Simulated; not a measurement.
# Offsets and T(E) for CdSe/CdS

Aim: the band alignment of CdSe/CdS and what a thin layer of the second crystal passes. The lead is CdSe wurtzite(0001) and the layer set into it CdS wurtzite(0001), on a common net of side 4.295 Å (-2.2 % and +2.3 % against typed lattice constants near PBE's). Layer spacings come from each crystal relaxed along the normal on that net, and the joins take bond lengths estimated from both crystals. The first steps treat the bulk crystals alone. r2SCAN has lattice constants of its own, so the true strain differs.

Calculated with an electronic-structure code; r2SCAN DFT, plane waves, PAW files, in the first sound run; inputs show where later runs differ.

### 1. Set-up

Symmetry: P6_3mc, No. 186, hexagonal system. Conventional cell: a = 4.295 Å, b = 4.295 Å, c = 7.279 Å, α = 90.00°, β = 90.00°, γ = 120.00°. Nearest to Cd lie 4 Se at 2.64 to 2.74 Å. Nearest to Se lie 4 Cd at 2.64 to 2.74 Å. Farther neighbours and most contacts between anions are not listed.

Structure file:

```cif
data_structure
_symmetry_space_group_name_H-M 'P 1'
_symmetry_Int_Tables_number 1
_cell_length_a 4.2950
_cell_length_b 4.2950
_cell_length_c 7.2786
_cell_angle_alpha 90.000
_cell_angle_beta 90.000
_cell_angle_gamma 120.000
_cell_volume 116.28
loop_
_atom_site_label
_atom_site_type_symbol
_atom_site_fract_x
_atom_site_fract_y
_atom_site_fract_z
_atom_site_occupancy
Cd1 Cd 0.33333 0.66667 0.00000 1
Se2 Se 0.33333 0.66667 0.37700 1
Cd3 Cd 0.66667 0.33333 0.50000 1
Se4 Se 0.66667 0.33333 0.87700 1
```

### 2. Relaxing along the normal, strain -0.0216, crystal CdSe wurtzite(0001)

The crystal is held to the common net and relaxed along the normal.

input.yaml

```yaml
crystal:
  lattice:
    - [4.295, 0.0, 0.0]
    - [-2.1475, 3.7195791093, 0.0]
    - [0.0, 0.0, 7.2786116173]
  atoms:
    - { symbol: Cd, position: [0.3333333333, 0.6666666667, 0.0] }
    - { symbol: Se, position: [0.3333333333, 0.6666666667, 0.377] }
    - { symbol: Cd, position: [0.6666666667, 0.3333333333, 0.5] }
    - { symbol: Se, position: [0.6666666667, 0.3333333333, 0.877] }
kpoints:
  mp_grid: { grid: [6, 6, 4] }
scf:
  occupations: { method: fixed }
  max_iter: 120
hamiltonian:
  xc: r2scan
output: {}
relax:
  f_tol: 0.01
  max_steps: 40
  cell: { fix: [a, b, angles] }
```

Started as:

```bash
> dft run input.yaml --threads 8 --pin off --max-ram 16384MiB --backend cpu --events-out ev --progress --plain --runs-dir out
```

Numbers of over 12 decimals in the logs are rounded to 6 here.

What it wrote:

```text
Engine: dft, aarch64-unknown-linux-gnu
Pseudopotentials: kind: paw
Pseudopotential: Cd, paw, valence charge 20, recommended cutoff 500 eV (meta_gga), Cd.paw
Pseudopotential: Se, paw, valence charge 16, recommended cutoff 500 eV (meta_gga), Se.paw
Functional definition: r2SCAN
  parameter k0 = 0.174
  parameter k1 = 0.065
  parameter a1 = 4.9479
  exchange = r2scan_x(k0 = k0, k1 = k1, a1 = a1)
  correlation = r2scan_c
Crystal: 4 atoms, lattice volume = 116.280 Å³
Basis set: ecut = 500 eV, 2961 PW (Γ), exchange–correlation on 128×128×216 points (64 copies of the dense FFT grid, shifted against one another)
Bands: 44, of which v1, the nominal top of the filled ones, is band 36 counted from 1 (35 counted from 0)
Symmetry: 12 space group operations
Space group: P63mc (ITA 186), of the structure as read, at distance tolerance 4.9e-5 Å
k-points: 21 of 144 (time reversal used)
Non-local potential: Cd, projectors of the file, l = 0: 3, l = 1: 2, l = 2: 2, l = 3: 1
Non-local potential: Se, projectors of the file, l = 0: 2, l = 1: 2, l = 2: 3, l = 3: 1
PAW form: soft (Blöchl's): semilocal exchange-correlation on the pseudo side does not see the compensation charge
PAW frozen core: Cd, regenerated for the run's functional (the file was generated under x = pbe(κ = 0.804, μ = 0.219515), c = pbe(β = 0.066725))
PAW frozen core: Se, regenerated for the run's functional (the file was generated under x = pbe(κ = 0.804, μ = 0.219515), c = pbe(β = 0.066725))
PAW one-centre angular grid: Cd, 590 points (default); XC on 160 Gauss nodes
PAW one-centre angular grid: Se, 590 points (default); XC on 160 Gauss nodes
Initial density: superposition of atomic densities (neutral atoms: chi_scale 0, normalization atom), corrected by the library's trained network
Initial wavefunctions: pseudopotential atomic-orbital guess
Functional: x = r2scan, c = r2scan; τ floored in thin density (d = 2e-4 eV/Å³)
SCF iter   1: F=—  HF=-27495.620257 eV  |F-HF|=—  |Δ(HF+E_count)|=         —  Δρ=5.21e-3  dr2=2.02e-2  dr2_τ=3.01e-2  ethr=1.77e-3  ⟨swp⟩=4.9  Hψ=2825  notcnv=0  defer=122
preconditioner: auto → Resta (q_TF=auto, 2.519 Å⁻¹)  ε∞=3.6  [insulator: Δε(μ)=1.052 eV  Ē_g=12.709 eV  n_scr=34 (ndim 8)  ℏωp=20.7 eV  f_vac=0.212  ε∞_Penn≈3.6]
SCF iter   2: F=—  HF=-27495.634524 eV  |F-HF|=—  |Δ(HF+E_count)|=   1.43e-2  Δρ=2.88e-3  dr2=5.21e-3  dr2_τ=9.83e-4  ethr=2.80e-5  ⟨swp⟩=2.5  Hψ=1738  notcnv=0  defer=125
SCF iter   3: F=—  HF=-27495.636528 eV  |F-HF|=—  |Δ(HF+E_count)|=   2.00e-3  Δρ=9.08e-4  dr2=7.93e-4  dr2_τ=6.02e-5  ethr=7.24e-6  ⟨swp⟩=2.5  Hψ=1284  notcnv=0  defer=104
automatic band count: iteration 3 solves 43 bands in place of 44: the levels show a gap, and the empty bands left out lie too high to hold charge; the band table lists the bands solved (type scf.n_extra_bands for more)
SCF iter   4: F=—  HF=-27495.636829 eV  |F-HF|=—  |Δ(HF+E_count)|=   3.01e-4  Δρ=1.89e-4  dr2=4.27e-5  dr2_τ=2.57e-6  ethr=1.10e-6  ⟨swp⟩=2.5  Hψ=1464  notcnv=0  defer=104
SCF iter   5: F=—  HF=-27495.636902 eV  |F-HF|=—  |Δ(HF+E_count)|=   7.32e-5  Δρ=6.63e-5  dr2=7.11e-6  dr2_τ=1.59e-7  ethr=5.93e-8  ⟨swp⟩=2.4  Hψ=1395  notcnv=0  defer=45
SCF iter   6: F=—  HF=-27495.636905 eV  |F-HF|=—  |Δ(HF+E_count)|=   2.95e-6  Δρ=1.80e-5  dr2=3.35e-7  dr2_τ=1.08e-8  ethr=9.87e-9  ⟨swp⟩=2.0  Hψ=1236  notcnv=0  defer=57
SCF iter   7: F=-27495.636905 eV  HF=-27495.636905 eV  |F-HF|=1.30e-8  |Δ(HF+E_count)|=   2.15e-7  Δρ=4.32e-6  dr2=2.00e-8  dr2_τ=9.86e-10  ethr=1.39e-10  ⟨swp⟩=4.0  Hψ=3070  notcnv=0
SCF 1 converged in 7 iterations: F = -27495.636905 eV  dr2 = 2.00e-8
  greatest PAW one-centre occupation: 1.001 electrons in one spin orbital (limit 2), on the Cd atom at site 0 (counted from 0), in its partial waves of l = 1
relax step   1: F+E_penalty+E_count = -27495.63690498 eV  Δ(F+E_penalty+E_count) = +0.000e0 eV  max|allowed force component| = 2.422e-1 eV/Å  Δτ_max = 0.0000 Å  P = -0.198 GPa  Ω = 116.280 Å³  fix = [a, b, alpha, beta, gamma]  reactions: a +0.881, b +0.881 GPa  (7 SCF iters, dr2 threshold 1.00e-7 eV, accepted)
Crystal: 4 atoms, lattice volume = 113.107 Å³
Basis set: ecut = 500 eV, 2875 PW (Γ), exchange–correlation on 128×128×216 points (64 copies of the dense FFT grid, shifted against one another)
Initial density: handed on by an earlier stage of this run
Initial wavefunctions: those handed on with the density
iter 1 solved again at ethr=1.80e-5 eV; its pass at ethr=3.10e-3 eV (dr2=1.30e-2 eV) is discarded
SCF iter   1: F=—  HF=-27495.507241 eV  |F-HF|=—  |Δ(HF+E_count)|=         —  Δρ=3.48e-3  dr2=1.34e-2  dr2_τ=2.06e-1  ethr=1.80e-5  ⟨swp⟩=1.2  Hψ=3466  notcnv=0  defer=62
automatic band count: iteration 1 solves 41 bands in place of 44: the levels show a gap, and the empty bands left out lie too high to hold charge; the band table lists the bands solved (type scf.n_extra_bands for more)
preconditioner: auto → Resta (q_TF=auto, 2.530 Å⁻¹)  ε∞=4.2  [insulator: Δε(μ)=1.057 eV  Ē_g=11.718 eV  n_scr=34 (ndim 8)  ℏωp=20.9 eV  f_vac=0.201  ε∞_Penn≈4.2]
SCF iter   2: F=—  HF=-27495.660803 eV  |F-HF|=—  |Δ(HF+E_count)|=   1.54e-1  Δρ=1.46e-3  dr2=1.68e-3  dr2_τ=1.66e-4  ethr=1.80e-5  ⟨swp⟩=3.0  Hψ=1731  notcnv=0  defer=63
SCF iter   3: F=—  HF=-27495.660736 eV  |F-HF|=—  |Δ(HF+E_count)|=   6.68e-5  Δρ=5.36e-4  dr2=2.03e-4  dr2_τ=2.42e-5  ethr=2.33e-6  ⟨swp⟩=3.0  Hψ=1639  notcnv=0  defer=62
SCF iter   4: F=—  HF=-27495.660852 eV  |F-HF|=—  |Δ(HF+E_count)|=   1.16e-4  Δρ=1.78e-4  dr2=3.82e-5  dr2_τ=9.75e-7  ethr=2.82e-7  ⟨swp⟩=2.0  Hψ=1468  notcnv=0  defer=62
SCF iter   5: F=—  HF=-27495.660865 eV  |F-HF|=—  |Δ(HF+E_count)|=   1.27e-5  Δρ=4.99e-5  dr2=3.80e-6  dr2_τ=1.66e-7  ethr=5.31e-8  ⟨swp⟩=2.0  Hψ=1219  notcnv=0  defer=62
SCF iter   6: F=—  HF=-27495.660866 eV  |F-HF|=—  |Δ(HF+E_count)|=   1.11e-6  Δρ=2.09e-5  dr2=5.30e-7  dr2_τ=1.80e-8  ethr=5.28e-9  ⟨swp⟩=2.0  Hψ=1429  notcnv=0  defer=62
SCF iter   7: F=-27495.660866 eV  HF=-27495.660866 eV  |F-HF|=7.52e-9  |Δ(HF+E_count)|=   3.94e-7  Δρ=9.47e-6  dr2=9.59e-8  dr2_τ=6.59e-9  ethr=5.56e-10  ⟨swp⟩=4.0  Hψ=3016  notcnv=0
SCF 2 converged in 7 iterations: F = -27495.660866 eV  dr2 = 9.59e-8
relax step   2: F+E_penalty+E_count = -27495.66086607 eV  Δ(F+E_penalty+E_count) = -2.396e-2 eV  max|allowed force component| = 8.348e-2 eV/Å  Δτ_max = 0.0218 Å  P = +1.102 GPa  Ω = 113.107 Å³  energy of the carried Pulay correction = +7.556e-4 eV  fix = [a, b, alpha, beta, gamma]  reactions: a +1.068, b +1.068 GPa  (7 SCF iters, dr2 threshold 4.00e-7 eV, accepted)
Crystal: 4 atoms, lattice volume = 114.303 Å³
Basis set: ecut = 500 eV, 2925 PW (Γ), exchange–correlation on 128×128×216 points (64 copies of the dense FFT grid, shifted against one another)
iter 1 solved again at ethr=1.41e-6 eV; its pass at ethr=3.10e-3 eV (dr2=1.01e-3 eV) is discarded
SCF iter   1: F=—  HF=-27495.652171 eV  |F-HF|=—  |Δ(HF+E_count)|=         —  Δρ=8.71e-4  dr2=9.99e-4  dr2_τ=1.32e-2  ethr=1.41e-6  ⟨swp⟩=1.5  Hψ=3378  notcnv=0  defer=60
automatic band count: iteration 1 solves 41 bands in place of 44: the levels show a gap, and the empty bands left out lie too high to hold charge; the band table lists the bands solved (type scf.n_extra_bands for more)
preconditioner: auto → Resta (q_TF=auto, 2.526 Å⁻¹)  ε∞=4.2  [insulator: Δε(μ)=1.105 eV  Ē_g=11.647 eV  n_scr=34 (ndim 8)  ℏωp=20.8 eV  f_vac=0.207  ε∞_Penn≈4.2]
SCF iter   2: F=—  HF=-27495.664440 eV  |F-HF|=—  |Δ(HF+E_count)|=   1.23e-2  Δρ=3.57e-4  dr2=1.37e-4  dr2_τ=1.45e-5  ethr=1.39e-6  ⟨swp⟩=3.0  Hψ=1718  notcnv=0  defer=62
SCF iter   3: F=—  HF=-27495.664428 eV  |F-HF|=—  |Δ(HF+E_count)|=   1.17e-5  Δρ=1.77e-4  dr2=3.33e-5  dr2_τ=1.89e-6  ethr=1.90e-7  ⟨swp⟩=2.7  Hψ=1653  notcnv=0  defer=60
SCF iter   4: F=—  HF=-27495.664435 eV  |F-HF|=—  |Δ(HF+E_count)|=   6.96e-6  Δρ=8.16e-5  dr2=1.02e-5  dr2_τ=1.69e-7  ethr=4.62e-8  ⟨swp⟩=2.3  Hψ=1448  notcnv=0  defer=62
SCF iter   5: F=—  HF=-27495.664434 eV  |F-HF|=—  |Δ(HF+E_count)|=   8.10e-7  Δρ=2.39e-5  dr2=1.07e-6  dr2_τ=1.86e-8  ethr=1.42e-8  ⟨swp⟩=2.0  Hψ=1428  notcnv=0  defer=63
SCF iter   6: F=-27495.664434 eV  HF=-27495.664434 eV  |F-HF|=1.12e-8  |Δ(HF+E_count)|=   9.38e-8  Δρ=9.90e-6  dr2=1.03e-7  dr2_τ=1.68e-9  ethr=5.56e-10  ⟨swp⟩=4.0  Hψ=2851  notcnv=0
SCF 3 converged in 6 iterations: F = -27495.664434 eV  dr2 = 1.03e-7
relax step   3: F+E_penalty+E_count = -27495.66443443 eV  Δ(F+E_penalty+E_count) = -3.568e-3 eV  max|allowed force component| = 2.033e-2 eV/Å  Δτ_max = 0.0030 Å  P = +0.519 GPa  Ω = 114.303 Å³  energy of the carried Pulay correction = +4.683e-4 eV  fix = [a, b, alpha, beta, gamma]  reactions: a +0.878, b +0.878 GPa  (6 SCF iters, dr2 threshold 4.00e-7 eV, accepted)
[...]
relax step   4: F+E_penalty+E_count = -27495.66461902 eV  Δ(F+E_penalty+E_count) = -1.846e-4 eV  max|allowed force component| = 3.378e-4 eV/Å  Δτ_max = 0.0014 Å  P = +0.585 GPa  Ω = 114.155 Å³  energy of the carried Pulay correction = +5.037e-4 eV  fix = [a, b, alpha, beta, gamma]  reactions: a +0.879, b +0.879 GPa  (5 SCF iters, dr2 threshold 9.95e-8 eV, accepted)
Initial wavefunctions: pseudopotential atomic-orbital guess (no wavefunctions were taken with the density)
iter 1 solved again at ethr=4.63e-8 eV; its pass at ethr=3.10e-3 eV (dr2=3.33e-5 eV) is discarded
SCF iter   1: F=—  HF=-27495.664191 eV  |F-HF|=—  |Δ(HF+E_count)|=         —  Δρ=2.97e-5  dr2=1.34e-7  dr2_τ=2.03e-6  ethr=4.63e-8  ⟨swp⟩=3.0  Hψ=4981  notcnv=0  defer=125
preconditioner: auto → Resta (q_TF=auto, 2.527 Å⁻¹)  ε∞=3.7  [insulator: Δε(μ)=1.086 eV  Ē_g=12.745 eV  n_scr=34 (ndim 8)  ℏωp=20.9 eV  f_vac=0.206  ε∞_Penn≈3.7]
SCF iter   2: F=—  HF=-27495.664179 eV  |F-HF|=—  |Δ(HF+E_count)|=   1.16e-5  Δρ=1.53e-5  dr2=3.79e-8  dr2_τ=4.26e-8  ethr=1.85e-10  ⟨swp⟩=2.0  Hψ=1617  notcnv=0  defer=112
SCF iter   3: F=—  HF=-27495.664179 eV  |F-HF|=—  |Δ(HF+E_count)|=   8.94e-8  Δρ=1.43e-6  dr2=1.37e-9  dr2_τ=4.26e-10  ethr=5.27e-11  ⟨swp⟩=2.0  Hψ=1489  notcnv=0  defer=112
SCF iter   4: F=—  HF=-27495.664179 eV  |F-HF|=—  |Δ(HF+E_count)|=  8.88e-10  Δρ=3.76e-7  dr2=2.49e-10  dr2_τ=6.81e-12  ethr=1.91e-12  ⟨swp⟩=2.0  Hψ=1575  notcnv=0  defer=112
SCF iter   5: F=-27495.664179 eV  HF=-27495.664179 eV  |F-HF|=0.00e0  |Δ(HF+E_count)|=  1.60e-10  Δρ=1.47e-7  dr2=1.84e-11  dr2_τ=5.59e-12  ethr=1.00e-12  ⟨swp⟩=2.4  Hψ=3069  notcnv=0
SCF 5 converged in 5 iterations: F = -27495.664179 eV  dr2 = 1.84e-11
  greatest PAW one-centre occupation: 1.001 electrons in one spin orbital (limit 2), on the Cd atom at site 2 (counted from 0), in its partial waves of l = 1
relax step   5: F+E_penalty+E_count = -27495.66417910 eV  Δ(F+E_penalty+E_count) = +4.399e-4 eV  max|allowed force component| = 3.056e-4 eV/Å  Δτ_max = 0.0000 Å  P = +0.581 GPa  Ω = 114.155 Å³  fix = [a, b, alpha, beta, gamma]  reactions: a +0.877, b +0.877 GPa  stress off target by 1.18e-2 GPa on what of the cell is left free  SCF on the basis re-selected at this cell (its energy is not comparable with the rows above)  (5 SCF iters)
basis re-selected at this cell: Δ(F+E_penalty+E_count) = +4.399e-4 eV, ΔP = -0.004 GPa vs the last step (what re-selecting the basis moved, of the pressure what is left beyond the Pulay correction that the steps carried, after the strain that the cell walked since its last selection, with what the two solves' SCF thresholds leave and, on support functions, any second-order correction that the steps lacked; it is no m [...]
SCF converged after 5 iterations
Free energy (F): -27495.664179 eV
Harris-Foulkes:  -27495.664179 eV  (|F-HF|=0.00e0)
Internal energy: -27495.664179 eV  (E = F + TS)
E sigma→0 (E₀):  -27495.664179 eV
Fermi energy:    7.004374 eV
--- Per-component energies (eV) ---
  E_band       = -1868.064153
  E_kinetic    = 1248.818139
  E_local      = -12845.370635  (includes V_loc(G=0)·N_el)
  E_nonlocal   = -1121.411971
  E_hartree    = 6108.777478
  E_xc         = -533.393625
  E_vxc        = -703.466393  (∫ρ·V_xc dr)
  E_paw        = -12062.718247  (= ΣΔE_a)
  E_vpaw       = -709.229095  (= ΣTr[D̂ρ^β])
  E_aug_tail   = -0.000413  (compensation charges beyond the density's cutoff)
  E_vtau       = 45.041054  (kinetic-family band-sum trace: ∫τ·v_τ [+ j·A + Jᵃ·Aᵃ] dr)
  E_ewald      = -8285.705822
  E_core_change = -4.659082  (= ΣΔE_core)
  E_smearing   = -0.000000  (= −TS)
  E_closure    = -0.000000  (closes the sum)
  Σ components = -27495.664179   (vs F -27495.664179, Δ=0.00e0)
--- Forces (eV/Å), atoms counted from 1 ---
  atom   1  Cd     0.00000000    -0.00000000    -0.00030747
  atom   2  Se    -0.00000000    -0.00000000     0.00030379
  atom   3  Cd     0.00000000     0.00000000    -0.00030747
  atom   4  Se     0.00000000     0.00000000     0.00030379
  max |Σ_I F_I| component: 7.37e-6 eV/Å
--- Stress (GPa, compression-positive) ---
        0.877187       0.000000       0.000000
        0.000000       0.877187       0.000000
        0.000000       0.000000      -0.011846
  P = ⅓ Tr σ = 0.5808 GPa (5.808 kbar)
--- Relaxed structure (4 steps of the walk, 4 accepted, 1 SCFs on fresh bases) ---
  F+E_penalty+E_count = -27495.66417910 eV   max|allowed force component| = 3.056e-4 eV/Å   (the final SCF, on the basis selected at the relaxed cell)
  cell:  # Å, volume = 114.1552 Å³
    - [4.295000, 0, 0.0]
    - [-2.147500, 3.719579, 0.0]
    - [0.0, 0.0, 7.145598]
  atoms:
    - { symbol: Cd, position: [0.333333, 0.666667, 0.00276623] }
    - { symbol: Se, position: [0.333333, 0.666667, 0.374234] }
    - { symbol: Cd, position: [0.666667, 0.333333, 0.502766] }
    - { symbol: Se, position: [0.666667, 0.333333, 0.874234] }
```

It took 11 s on 8 threads of Arm Neoverse V2, shared host; peak memory 0.74 GiB.

The steps of the relaxation:

```
step  energy less that of the first step (eV)  largest force component (eV/Å)  pressure (GPa)  volume (Å³)
   1                                   0.0000                          0.2422           -0.20       116.28
   2                                  -0.0240                          0.0835            1.10       113.11
   3                                  -0.0275                          0.0203            0.52       114.30
   4                                  -0.0277                          0.0003            0.58       114.16
  5*                                  -0.0273                          0.0003            0.58       114.16
```

Relaxation steps marked * repeat the geometry before them on a plane-wave basis chosen anew for their cell, so energy and pressure can jump there.

The run keeps the 12 symmetry operations that it works with, so distortions that break them were not tested.

```
conventional cell, symmetrised  before  after  change
                         a (Å)   4.295  4.295  +0.0 %
                         b (Å)   4.295  4.295  +0.0 %
                         c (Å)   7.279  7.146  -1.8 %
              volume (Å³/atom)   29.07  28.54  -1.8 %
```

The atoms that moved most (Å, as changes of fractional coordinates times the final cell):

```
atom     dx     dy      dz  length
 Cd1  0.000  0.000   0.020   0.020
 Se2  0.000  0.000  -0.020   0.020
 Se4  0.000  0.000  -0.020   0.020
 Cd3  0.000  0.000   0.020   0.020
```

The relaxed structure:

```xyz
4
Lattice="4.2950 0.0000 0.0000 -2.1475 3.7196 0.0000 0.0000 0.0000 7.1456" Properties=species:S:1:pos:R:3 pbc="T T T"
Cd    0.0000    2.4797    0.0198
Se    0.0000    2.4797    2.6741
Cd    2.1475    1.2399    3.5926
Se    2.1475    1.2399    6.2469
```

This step gave:

| Item | Value |
| --- | --- |
| free energy | -27495.6642 eV |
| Fermi energy | 7.004 eV |
| pressure | 0.5808 GPa |

The relaxation ends with a largest force component of 3.1e-4 eV/Å.

### 3. The bulk crystal and its band edges, strain -0.0216, crystal CdSe wurtzite(0001)

The band edges of this cell are searched, off the mesh as well.

input.yaml

```yaml
crystal:
  lattice:
    - [4.295, 0.0, 0.0]
    - [-2.1475, 3.7195791093, 0.0]
    - [0.0, 0.0, 7.1455978392]
  atoms:
    - { symbol: Cd, position: [0.3333333333, 0.6666666667, 0.002766233] }
    - { symbol: Se, position: [0.3333333333, 0.6666666667, 0.374233767] }
    - { symbol: Cd, position: [0.6666666667, 0.3333333333, 0.502766233] }
    - { symbol: Se, position: [0.6666666667, 0.3333333333, 0.874233767] }
kpoints:
  mp_grid: { grid: [8, 8, 4] }
  band_path: { path: [VBM, CBM], npoints: 24 }
scf:
  occupations: { method: fixed }
  max_iter: 120
hamiltonian:
  xc: r2scan
output:
  eigenvalues: true
checkpoint:
  write: CdSe.run
  compress: false
  write_wavefunctions: false
```

What it wrote:

```text
[...]
Crystal: 4 atoms, lattice volume = 114.155 Å³
Basis set: ecut = 500 eV, 2901 PW (Γ), exchange–correlation on 128×128×216 points (64 copies of the dense FFT grid, shifted against one another)
Bands: 44, of which v1, the nominal top of the filled ones, is band 36 counted from 1 (35 counted from 0)
Symmetry: 12 space group operations
[...]
k-points: 30 of 256 (time reversal used)
[...]
SCF iter   1: F=—  HF=-27495.649340 eV  |F-HF|=—  |Δ(HF+E_count)|=         —  Δρ=5.24e-3  dr2=1.97e-2  dr2_τ=3.04e-2  ethr=1.77e-3  ⟨swp⟩=4.9  Hψ=4029  notcnv=0  defer=179
[...]
SCF iter   7: F=-27495.666974 eV  HF=-27495.666974 eV  |F-HF|=1.27e-8  |Δ(HF+E_count)|=   1.96e-7  Δρ=4.18e-6  dr2=1.89e-8  dr2_τ=8.70e-10  ethr=1.39e-10  ⟨swp⟩=9.0  Hψ=5056  notcnv=0
SCF 1 converged in 7 iterations: F = -27495.666974 eV  dr2 = 1.89e-8
[...]
NSCF: frozen V_eff on 28 k-points
[...]
SCF converged after 7 iterations
Free energy (F): -27495.666974 eV
[...]
Internal energy: -27495.666974 eV  (E = F + TS)
E sigma→0 (E₀):  -27495.666974 eV
Fermi energy:    7.003133 eV
[...]
--- Band table (eV; the first three rows and the last of 30) ---
  k-point 0: bands = [... 32 lower, 6.2777, 6.8715, 7.0031, 7.0031, 8.0900, 9.7861, 13.4605, 13.4605, ... 4 higher]
  k-point 1: bands = [... 32 lower, 6.3766, 6.3766, 6.8887, 6.8887, 9.0658, 9.8564, 13.1273, 13.5471, ... 4 higher]
  k-point 2: bands = [... 32 lower, 6.6250, 6.6250, 6.6250, 6.6250, 9.8399, 9.8399, 13.2093, 13.2093, ... 4 higher]
  k-point 29: bands = [... 32 lower, 4.7064, 4.7064, 5.7853, 5.7853, 11.0350, 11.0350, 13.0163, 13.0163, ... 4 higher]
```

The job ended after 8.8 s (8 threads; peak memory 0.75 GiB; 61 s of CPU time).

This step gave:

* free energy: -27495.6670 eV
* Fermi energy: 7.003 eV
* gap on the k-mesh: 1.087 eV
* gap on path: 1.087 eV, by band count; negative where bands overlap
* edge places on path: 0, 0 1/A along the path

Levels at VBM (eV): -7.83, -7.83, -7.77, -7.77, -7.52, -4.40, -0.73, -0.73, -0.13, 0.00, 0.00, 1.09, 2.78, 6.46, 6.46, 6.51, 7.61, 7.61, 7.93.

The searched edges give 1.09 eV, as on the mesh.

[end of part 1 of 4]

[Logs are printed without paths, hosts, clocks, repeated set-up lines and the standing remarks that a program may print on its own settings, such as how far it seeks lower states.]

[Hosts, paths, dates, database ids (printed as entryN), source tags and the programs' standing remarks are cut or masked in the printed files.]
